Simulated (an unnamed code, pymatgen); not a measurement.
## RuS: calculated diffraction lines

Space group P-62m (no. 189), a = 6.1089 Å, c = 2.9112 Å.

| site | atom | x | y | z |
| --- | --- | --- | --- | --- |
| 1a | Ru | 0 | 0 | 0 |
| 2d | Ru | 1/3 | 2/3 | 1/2 |
| 3f | S | 0 | 0.3599 | 0 |

The structure is made up (other elements in a known structure type) and was relaxed with DFT (r2SCAN) in that symmetry; it need not be stable.

Give the powder pattern for Mo Kα (mean) X-rays, λ = 0.71073 Å, 2θ from 0° to 30° (all lines; isotropic B of 0.56 Å² (Ru) and 0.71 Å² (S)).

| 2θ (°) | d (Å) | I | hkl |
| --- | --- | --- | --- |
| 7.703 | 5.2904 | 0.5 | 100 |
| 13.362 | 3.0544 | 100.0 | 110 |
| 14.023 | 2.9112 | 0.0 | 001 |
| 15.441 | 2.6452 | 0.4 | 200 |
| 16.018 | 2.5505 | 64.1 | 101 |
| 19.417 | 2.1073 | 27.5 | 111 |
| 20.474 | 1.9996 | 0.4 | 210 |
| 20.916 | 1.9577 | 39.3 | 201 |
| 23.251 | 1.7635 | 43.5 | 300 |
| 24.902 | 1.6482 | 39.5 | 211 |
| 26.911 | 1.5272 | 13.7 | 220 |
| 27.254 | 1.5083 | 0.1 | 301 |
| 28.032 | 1.4673 | 0.4 | 310 |
| 28.262 | 1.4556 | 8.0 | 002 |
| 29.335 | 1.4034 | 0.0 | 102 |

The strongest lines are 110 at 13.36°, 101 at 16.02° and 300 at 23.25°. These are simulated lines (pymatgen; kinematic powder X-ray diffraction, neutral independent atoms without anomalous dispersion, Lorentz-polarisation factor of an unpolarised beam without monochromator).

Intensity goes as |F|² × multiplicity × Lorentz-polarisation factor, with F = Σ f exp(−B s²) × Σ exp 2πi(hx + ky + lz) over the elements, s = sin θ/λ (f in electrons):

| hkl | s (Å⁻¹) | Ru: f·T × phase sum | S: f·T × phase sum | abs F | m | LP | I |
| --- | --- | --- | --- | --- | --- | --- | --- |
| 110 | 0.164 | 36.47 × (3.00) | 11.93 × (-1.46+2.52i) | 96.8 | 6 | 144.8 | 100.0 |
| 001 | 0.172 | 35.95 × (-1.00) | 11.67 × (3.00) | 0.9 | 2 | 131.3 | 0.0 |
| 101 | 0.196 | 34.44 × (2.00) | 10.92 × (-0.27) | 65.9 | 12 | 100.1 | 64.1 |

For 110, |F| is 67 % of what all atoms in phase would give; for 001 it is 1 %.

Measured cost of the runs behind these results (RuS), all on 4 threads of AMD EPYC 7R32 (Zen 2), shared host:

| program | run | level | atoms | k-mesh | cutoff | wall time |
| --- | --- | --- | --- | --- | --- | --- |
| pymatgen | X-ray powder pattern | – | – | – | – | 1.4 s |
| unnamed code | cell relaxation | r2SCAN | 6 | 5×5×8 | 500 eV | 33 s |

[A formula made up here can match a known compound.]
